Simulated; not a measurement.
# SrCl2 (fluorite (111) film, 3 layers): the gap up the ladder of methods

Aim: the gap of SrCl2 (fluorite (111) film, 3 layers) at several levels of theory on one structure, with the time that each takes.

Main program and level: unnamed code; density functionals, hybrids and G0W0, plane waves, PAW.

### Step 1. The structure

The cell holds 9 atoms: 6 Cl and 3 Sr. Cell: a = 4.933 Å, b = 4.933 Å, c = 42.200 Å, α = 90.0°, β = 90.0°, γ = 120.0°. It derives from SrCl2. Vacuum lies along c.

The structure was relaxed with LDA (ions only). The runs that relaxed it are not among those shown. The default PAW set here is soft_2. Its files were made with PBE. The Coulomb interaction is cut off across the vacuum.

### Step 2. LDA on the 6×6×1 mesh

Levels along a band path, at the cheap level, show where the edges lie and whether the meshes to come will hold them.

This step: DFT, LDA, plane waves, PAW.

input.yaml

```yaml
crystal:
  lattice:
    - [4.9332718803, 0.0, 0.0]
    - [-2.4666359402, 4.2723387721, 0.0]
    - [0.0, 0.0, 42.2]
  atoms:
    - { symbol: Cl, position: [0.6666666667, 0.3333333333, 0.5685053322] }
    - { symbol: Sr, position: [0.0, 0.0, 0.5896066622] }
    - { symbol: Cl, position: [0.3333333333, 0.6666666667, 0.612664676] }
    - { symbol: Cl, position: [0.3333333333, 0.6666666667, 0.4785028451] }
    - { symbol: Sr, position: [0.6666666667, 0.3333333333, 0.5] }
    - { symbol: Cl, position: [0.0, 0.0, 0.5214971549] }
    - { symbol: Cl, position: [0.0, 0.0, 0.387335324] }
    - { symbol: Sr, position: [0.3333333333, 0.6666666667, 0.4103933378] }
    - { symbol: Cl, position: [0.6666666667, 0.3333333333, 0.4314946678] }
  periodic: [true, true, false]
kpoints:
  mp_grid: { grid: [6, 6, 1] }
  band_path:
    path:
      - [0, 0, 0]
      - [0.5, 0, 0]
      - [0.3333333333333, 0.3333333333333, 0]
      - [0, 0, 0]
    npoints: 10
hamiltonian:
  xc: lda
scf:
  occupations: { method: fermi_dirac, width: 0.02 }
  n_extra_bands: 7
output:
  eigenvalues: true
  forces: true
  stress: true
  write_density: true
  write_potential: true
  elf: true
  volumetric_format: npy
```

Started as:

```sh
> dft run input.yaml --threads 4 --pin off --max-ram 17510MiB --backend cpu --events-out ev --progress --plain --runs-dir out
```

Numbers of over 12 decimals in the logs are rounded to 6 here.

The program printed:

```text
scf.n_extra_bands = 7 over 36 filled bands (N_el = 72.0): the run solves 43 bands
Engine: dft, aarch64-unknown-linux-gnu
Pseudopotentials: kind: paw
Pseudopotential: Cl, paw, valence charge 7, recommended cutoff 420 eV (normal), Cl.paw
Pseudopotential: Sr, paw, valence charge 10, recommended cutoff 420 eV (normal), Sr.paw
Functional definition: SPW92
  exchange = slater_x
  correlation = pw_c
Crystal: 9 atoms, lattice volume = 889.433 Å³
Basis set: ecut = 420 eV, 17391 PW (Γ)
Bands: 43, of which v1, the nominal top of the filled ones, is band 36 counted from 1 (35 counted from 0)
Symmetry: 12 space group operations
Space group: P-3m1 (ITA 164), of the structure as read, at distance tolerance 9.6e-5 Å
k-points: 7 of 36
Non-local potential: Cl, projectors of the file, l = 0: 2, l = 1: 2, l = 2: 2
Non-local potential: Sr, projectors of the file, l = 0: 3, l = 1: 2, l = 2: 2
PAW form: soft (Blöchl's): semilocal exchange-correlation on the pseudo side does not see the compensation charge
PAW frozen core: Cl, regenerated for the run's functional, and the local potential with it (the file was generated under x = pbe(κ = 0.804, μ = 0.219515), c = pbe(β = 0.066725))
PAW frozen core: Sr, regenerated for the run's functional, and the local potential with it (the file was generated under x = pbe(κ = 0.804, μ = 0.219515), c = pbe(β = 0.066725))
PAW one-centre angular grid: Cl, 110 points (default); XC on 64 Gauss nodes
PAW one-centre angular grid: Sr, 110 points (default); XC on 64 Gauss nodes
Initial density: superposition of atomic densities (neutral atoms: chi_scale 0, normalization atom), corrected by the library's trained network
Initial wavefunctions: pseudopotential atomic-orbital guess
Functional: x = slater, c = lda
SCF iter   1: F=—  HF=-16619.403007 eV  |F-HF|=—  |Δ(HF+E_count)|=         —  Δρ=3.28e-3  dr2=9.81e-2  ethr=1.77e-3  ⟨swp⟩=23.1  Hψ=2831  notcnv=0
preconditioner: auto → Resta (q_TF=auto, 1.794 Å⁻¹)  ε∞=1.6  [insulator: Δε(μ)=4.917 eV  Ē_g=13.145 eV  σ=0.020 eV  W_gap=1.00  n_scr=102 (ndim 8)  ℏωp=10.1 eV  f_vac=0.707  D(μ)=0.00/eV (n_scr^D=0)  ε∞_Penn≈1.6  vacuum switching on, ρ_ref=1.3e-2 e/Å³]
SCF iter   2: F=—  HF=-16619.378056 eV  |F-HF|=—  |Δ(HF+E_count)|=   2.50e-2  Δρ=1.48e-3  dr2=1.00e-2  ethr=1.36e-4  ⟨swp⟩=4.1  Hψ=710  notcnv=0  defer=11
SCF iter   3: F=—  HF=-16619.375991 eV  |F-HF|=—  |Δ(HF+E_count)|=   2.06e-3  Δρ=4.64e-4  dr2=1.34e-3  ethr=1.39e-5  ⟨swp⟩=2.3  Hψ=511  notcnv=0  defer=11
SCF iter   4: F=—  HF=-16619.375869 eV  |F-HF|=—  |Δ(HF+E_count)|=   1.22e-4  Δρ=4.84e-5  dr2=1.92e-5  ethr=1.86e-6  ⟨swp⟩=2.7  Hψ=639  notcnv=0  defer=11
SCF iter   5: F=—  HF=-16619.375897 eV  |F-HF|=—  |Δ(HF+E_count)|=   2.82e-5  Δρ=1.55e-5  dr2=3.33e-6  ethr=2.67e-8  ⟨swp⟩=2.9  Hψ=632  notcnv=0  defer=11
SCF iter   6: F=—  HF=-16619.375897 eV  |F-HF|=—  |Δ(HF+E_count)|=   2.57e-7  Δρ=5.29e-6  dr2=4.06e-7  ethr=4.62e-9  ⟨swp⟩=3.0  Hψ=624  notcnv=0  defer=11
SCF iter   7: F=-16619.375897 eV  HF=-16619.375897 eV  |F-HF|=1.84e-9  |Δ(HF+E_count)|=   5.22e-8  Δρ=1.40e-6  dr2=1.87e-8  ethr=1.39e-10  ⟨swp⟩=27.6  Hψ=3743  notcnv=0
SCF 1 converged in 7 iterations: F = -16619.375897 eV  dr2 = 1.87e-8
[...]
NSCF: frozen V_eff on 31 k-points
WARN: The output density's exchange-correlation potential varies sharply where the density is thin. Do not read a vacuum level from v_tot or v_xc, or from such a field of the output density. On a cell that repeats whose density bears no net charge and no dipole along the vacuum's axis use v_es (v_loc + v_h of the components); under efield.dipole_correction with no amplitude use v_es + v_field, which holds any externa [...]
SCF converged after 7 iterations
Free energy (F): -16619.375897 eV
Harris-Foulkes:  -16619.375897 eV  (|F-HF|=1.84e-9)
Internal energy: -16619.375897 eV  (E = F + TS)
E sigma→0 (E₀):  -16619.375897 eV
Fermi energy:    -4.665391 eV
--- Per-component energies (eV) ---
  E_band       = -1174.314362
  E_kinetic    = 1703.317841
  E_local      = -155537.128140  (includes V_loc(G=0)·N_el)
  E_nonlocal   = 799.098146
  E_hartree    = 76598.022912
  E_xc         = -1151.574127
  E_vxc        = -1215.947263  (∫ρ·V_xc dr)
  E_paw        = -11542.957666  (= ΣΔE_a)
  E_vpaw       = -119.687076  (= ΣTr[D̂ρ^β])
  E_aug_tail   = 0.000591  (compensation charges beyond the density's cutoff)
  E_ewald      = 72509.819188
  E_core_change = 2.025357  (= ΣΔE_core)
  E_smearing   = -0.000000  (= −TS)
  E_closure    = 0.000000  (closes the sum)
  Σ components = -16619.375897   (vs F -16619.375897, Δ=0.00e0)
--- Forces (eV/Å), atoms counted from 1 ---
  atom   1  Cl    -0.00000000     0.00000000    -0.00324434
  atom   2  Sr    -0.00000000     0.00000000    -0.00005636
  atom   3  Cl     0.00000000     0.00000000    -0.00059519
  atom   4  Cl    -0.00000000     0.00000000    -0.00267461
  atom   5  Sr    -0.00000000     0.00000000     0.00000000
  atom   6  Cl     0.00000000     0.00000000     0.00267461
  atom   7  Cl    -0.00000000    -0.00000000     0.00059519
  atom   8  Sr     0.00000000    -0.00000000     0.00005636
  atom   9  Cl     0.00000000     0.00000000     0.00324434
  max |Σ_I F_I| component: 3.47e-18 eV/Å
--- 2D stress c σ (N/m, compression-positive) ---
       -3.473456       0.000000       0.000000
        0.000000      -3.473456       0.000000
        0.000000       0.000000       0.000000
  P = ½ c Tr σ = -3.4735 N/m
--- Band table (eV; the first three rows and the last of 7) ---
  k-point 0: bands = [... 32 lower, -7.5781, -7.5781, -7.4653, -7.4653, -2.1699, -1.7673 (-1.7673°), -1.2371 (-1.2371°), -1.2371 (-1.2371°), ... 3 higher]
  k-point 1: bands = [... 32 lower, -7.5621, -7.4902, -7.4814, -7.4559, -1.7365 (-1.7365°), -1.5494 (-1.5494°), -1.0862 (-1.0862°), -1.0771 (-1.0771°), ... 3 higher]
  k-point 2: bands = [... 32 lower, -7.5490, -7.5364, -7.3818, -7.2819, -1.6117, -1.1602, -1.0208 (-1.0208°), -0.9072 (-0.9072°), ... 3 higher]
  k-point 6: bands = [... 32 lower, -7.4950, -7.4050, -7.3115, -7.3115, -1.3534, -1.3534, -0.8307, -0.6714, ... 3 higher]
  ° read free of the cell's end (the report's vacuum.weakly_bound_levels)
```

The job ended after 20 s (4 threads of Arm Neoverse V1, shared host; peak memory 1.4 GiB).

In the SCF lines HF is the Harris–Foulkes energy and dr2 the Hartree energy of the density residual, in eV; the loop may stop once dr2 is under the threshold and the program's other checks hold. Hψ counts applications of the Hamiltonian.

This step gave:

- filled bands: 36
- gap: 5.018 eV
- valence top at: M
- conduction bottom at: Γ
- least direct gap: 5.295 eV
- cell height: 42.2 Å
- thickness between outer atoms: 9.509 Å
- ionisation potential (top face): 7.188 eV
- electron affinity (top face): 2.170 eV

The gap is indirect, with the least direct gap 0.28 eV higher.

### Step 3. LDA+SOC on the 6×6×1 mesh

Spin-orbit coupling can split or shift the edges; a non-collinear run measures by how much.

This step: DFT, LDA with spin-orbit coupling, plane waves, PAW.

input.yaml, the sections that differ from step 2:

```yaml
kpoints:
  mp_grid: { grid: [6, 6, 1] }
  band_path:
    path: [[0.0, 0.0, 0.0], [0.5, 0.0, 0.0], [0.3333333333, 0.3333333333, 0.0]]
    npoints: 1
scf:
  occupations: { method: fixed }
  n_extra_bands: 14
magnetization:
  noncollinear: true
  spin_orbit: true
output:
  eigenvalues: true
  forces: true
  stress: true
# crystal, hamiltonian: as in step 2
```

The program printed:

```text
[...]
non-collinear run that drives no moment, with spin-orbit: no starting moment large enough to seed its density (crystal.atoms[].spin), no starting occupations that ask for one, no magnetisation constraint and no magnetic field, so the semilocal B_xc is pinned to zero
Crystal: 9 atoms, lattice volume = 889.433 Å³
Basis set: ecut = 420 eV, 17391 PW (Γ)
Bands: 86, of which v1, the nominal top of the filled ones, is band 72 counted from 1 (71 counted from 0)
Symmetry: 12 space group operations + 12 with time reversal
[...]
k-points: 7 of 36
Projection manifold: j_resolved (fully-relativistic pseudo-atomic orbitals)
[...]
atom   8  Sr     0.00000000    -0.00000000     0.00016862
  atom   9  Cl     0.00000000    -0.00000000     0.00315868
  max |Σ_I F_I| component: 8.67e-18 eV/Å
--- 2D stress c σ (N/m, compression-positive) ---
       -3.474192      -0.000000      -0.000000
       -0.000000      -3.474192       0.000000
        0.000000       0.000000       0.000000
  P = ½ c Tr σ = -3.4742 N/m
--- Band table (eV; the first three rows and the last of 7) ---
  k-point 0: bands = [... 68 lower, -7.4843, -7.4843, -7.4146, -7.4146, -2.1693, -2.1693, -1.7670 (-1.7670°), -1.7670 (-1.7670°), ... 10 higher]
  k-point 1: bands = [... 68 lower, -7.4482, -7.4482, -7.4415, -7.4415, -1.7363 (-1.7363°), -1.7363 (-1.7363°), -1.5490 (-1.5490°), -1.5490 (-1.5490°), ... 10 higher]
  k-point 2: bands = [... 68 lower, -7.3767, -7.3767, -7.2791, -7.2791, -1.6109, -1.6109, -1.1603, -1.1603, ... 10 higher]
  k-point 6: bands = [... 68 lower, -7.3178, -7.3178, -7.2982, -7.2982, -1.3540, -1.3540, -1.3517, -1.3517, ... 10 higher]
  ° read free of the cell's end (the report's vacuum.weakly_bound_levels)
[key lines of the parts left out:]
SCF converged after 8 iterations
Magnetization: |M| = 0.0000 μB,  M = (+0.0000, +0.0000, +0.0000) μB
Free energy (F): -16621.195806 eV
Fermi energy:    -7.186372 eV
```

Run time: 87 s. Hardware: 4 threads; peak memory 3.9 GiB.

Numbers from this step:

```yaml
gap: 5.017 eV
valence_top_at: M
conduction_bottom_at: Γ
least_direct_gap: 5.245 eV
cell_height: 42.2 Å
thickness_between_outer_atoms: 9.509 Å
ionisation_potential_top_face: 7.186 eV
electron_affinity_top_face: 2.169 eV
```

The gap is that of LDA.

### Step 4. HSE06 on the 3×3×1 mesh

HSE06 mixes in a quarter of exact exchange at short range. Exchange couples all pairs of k points, which makes a full band path dear, so levels are read on the mesh and at chosen points.

This step: DFT, HSE06, plane waves, PAW.

input.yaml, as its differences from that of step 3:

```diff
@@ -17,3 +17,3 @@
 kpoints:
-  mp_grid: { grid: [6, 6, 1] }
+  mp_grid: { grid: [3, 3, 1] }
   band_path:
@@ -22,12 +22,7 @@
 hamiltonian:
-  xc: lda
+  xc: hse06
 scf:
   occupations: { method: fixed }
-  n_extra_bands: 14
-magnetization:
-  noncollinear: true
-  spin_orbit: true
+  n_extra_bands: 7
 output:
   eigenvalues: true
-  forces: true
-  stress: true
```

The program printed:

```text
[...]
davidson cushion auto → on  (no smearing: the cushion is to keep the highest requested band from converging to the state above it; pin scf.eigensolver.cushion to override)
Crystal: 9 atoms, lattice volume = 889.433 Å³
Basis set: ecut = 420 eV, 17391 PW (Γ)
Bands: 43, of which v1, the nominal top of the filled ones, is band 36 counted from 1 (35 counted from 0)
[... 1 set-up line as in the run before ...]
[...]
k-points: 3 of 9
[...]
Internal energy: -17144.162247 eV  (E = F + TS)
E sigma→0 (E₀):  -17144.162247 eV
Fermi energy:    -7.986972 eV
[...]
--- Band table (eV) ---
  k-point 0: bands = [... 32 lower, -8.2909, -8.2909, -8.1763, -8.1763, -1.3540, -1.1220, -0.2288, -0.2288, ... 3 higher]
  k-point 1: bands = [... 32 lower, -8.2502, -8.2399, -8.0959, -7.9870, -0.6396, -0.3394, -0.2752, -0.1291, ... 3 higher]
  k-point 2: bands = [... 32 lower, -8.1954, -8.1015, -8.0145, -8.0145, -0.3768, -0.3768, 0.1262, 0.2721, ... 3 higher]
  the weakly bound empty levels are not read free of the cell's end (exact_exchange)
[key lines of the parts left out:]
Free energy (F): -17144.162247 eV
```

The job ended after 3.6 min (4 threads; peak memory 8.3 GiB; 14 min of CPU time).

This step gave:

- gap: 6.533 eV
- valence top at: M
- conduction bottom at: Γ
- least direct gap: 6.822 eV
- ionisation potential (top face): 7.887 eV
- electron affinity (top face): 1.354 eV

The gap stands +1.51 eV against LDA.

### Step 5. G0W0@LDA, 3×3×1 mesh, 1058 empty bands, screening to 65 eV

G0W0 replaces the xc potential by the self-energy, built once from these orbitals. Only a window of levels is corrected, while the sums run over the empty bands that the input names.

This step: G0W0 on LDA, plane waves, PAW.

input.yaml, as its differences from that of step 4:

```diff
@@ -18,11 +18,12 @@
   mp_grid: { grid: [3, 3, 1] }
-  band_path:
-    path: [[0.0, 0.0, 0.0], [0.5, 0.0, 0.0], [0.3333333333, 0.3333333333, 0.0]]
-    npoints: 1
 hamiltonian:
-  xc: hse06
+  xc: lda
 scf:
   occupations: { method: fixed }
-  n_extra_bands: 7
-output:
-  eigenvalues: true
+  convergence: { dr2_threshold: 1.0e-10 }
+gw:
+  n_empty_bands: 1058
+  ecut_chi: 65.0
+  qp_bands: [v3, c3]
+  qp_kpoints: band_edges
+  screening: { model: contour_deformation }
```

The program printed:

```text
[...]
Crystal: 9 atoms, lattice volume = 889.433 Å³
Basis set: ecut = 420 eV, 17391 PW (Γ)
Bands: 45, of which v1, the nominal top of the filled ones, is band 36 counted from 1 (35 counted from 0)
[... 1 set-up line as in the run before ...]
[...]
k-points: 3 of 9
[...]
1    35     -7.3806   -20.3956     2.6108   -16.1802  0.7983    -9.0202    -8.9852  root
[...]
2    36     -7.3103   -20.6464     2.5910   -16.5220  0.7994    -8.8738    -8.8436  root
     2    37     -1.3523    -5.4981    -3.4108   -10.5146  0.8475     0.2786     0.2535  root
     2    38     -1.3523    -5.4981    -3.4108   -10.5146  0.8475     0.2786     0.2535  root
     2    39     -0.8298    -5.2903    -3.4182   -10.4600  0.8481     0.9554     0.9217  root
[key lines of the parts left out:]
SCF converged after 9 iterations
Free energy (F): -16619.374333 eV
Fermi energy:    -7.280629 eV
```

Elapsed: 8.7 min, on 4 threads; peak memory 10 GiB.

This step gave:

| Quantity | Value |
| --- | --- |
| bands summed | 1094 |
| plane waves in the screening matrix | 1081 |
| G0W0 gap on the mesh | 7.845 eV |
| k of the valence top | 0, 0.3333, 0 |
| k of the conduction bottom | 0, 0, 0 |
| starting gap on the mesh | 5.112 eV |
| least direct G0W0 gap on the computed points | 8.009 eV |

The gap on the mesh goes from 5.11 eV to 7.84 eV, a correction of +2.73 eV. Between the two edge states, bare exchange in place of the xc potential would open the gap by 8.18 eV, and correlation takes back 5.45 eV. The start differs from the 5.02 eV found before because this mesh misses an edge.

### Step 6. The ladder

Times are wall times on 4 threads of Arm Neoverse V1, shared host, good to a factor of about two. G0W0 rows are gaps on the mesh, lowered by the amount that the mesh misses the start's edges, a rough step that assumes the same correction there, and left as they are where G0W0 moved an edge. Each GW time includes its own self-consistent start, and the row with a band path holds that path's cost.

```tsv
level	mesh	empty bands, cutoff	gap (eV)	least direct gap (eV)	time
LDA	6×6×1	-	5.02	5.30	20 s
LDA+SOC	6×6×1	-	5.02	5.25	87 s
HSE06	3×3×1	-	6.53	6.82	3.6 min
G0W0@LDA	3×3×1	1058, 65 eV	7.75	-	8.7 min
```

### Step 7. Summary of results

```json
{
  "LDA": "5.02 eV",
  "LDA+SOC": "5.02 eV",
  "HSE06": "6.53 eV",
  "G0W0@LDA": "7.75 eV (1094 bands)",
  "how G0W0 is read": "gap on the mesh, lowered by the amount that the mesh misses the start's edges, a rough step that assumes the same correction there",
  "known limits": "not at the basis limit; coarse mesh for a sheet; no spin-orbit coupling"
}
```

In words: No functional comes within 0.25 eV of G0W0@LDA. Of the functionals, HSE06 lies nearest G0W0@LDA (−1.22 eV), at 0.42 times its time. Spin-orbit coupling changes the LDA gap by −0.001 eV; only rows marked SOC hold it. Bands and cutoff are finite, so the gap is not at the basis limit. The miss can reach some tenths of an eV and take either sign; the mesh is an error of its own. In a film the band edges may be surface states, so its gap need not approach the bulk's. At these cutoffs the gaps of films stand short of the band limit, often by tenths of an eV, while the trend with thickness is less touched. The mesh in the plane is coarse for a sheet; gap and any exciton binding can still move on denser ones.

[Paths, hosts, dates, memory and timing lines, banners, echoed tables and standing remarks are left out of the program output.]

[Logs are printed without paths, hosts, clocks, repeated set-up lines and the standing remarks that a program may print on its own settings, such as how far it seeks lower states.]

[Runs of the session that timed out or met a known fault of the program may be left out.]

[Cells called generated may have been cut or substituted from an entry of the Crystallography Open Database or the Materials Project.]

[Hosts, paths, dates, database ids (printed as entryN), source tags and the programs' standing remarks are cut or masked in the printed files.]
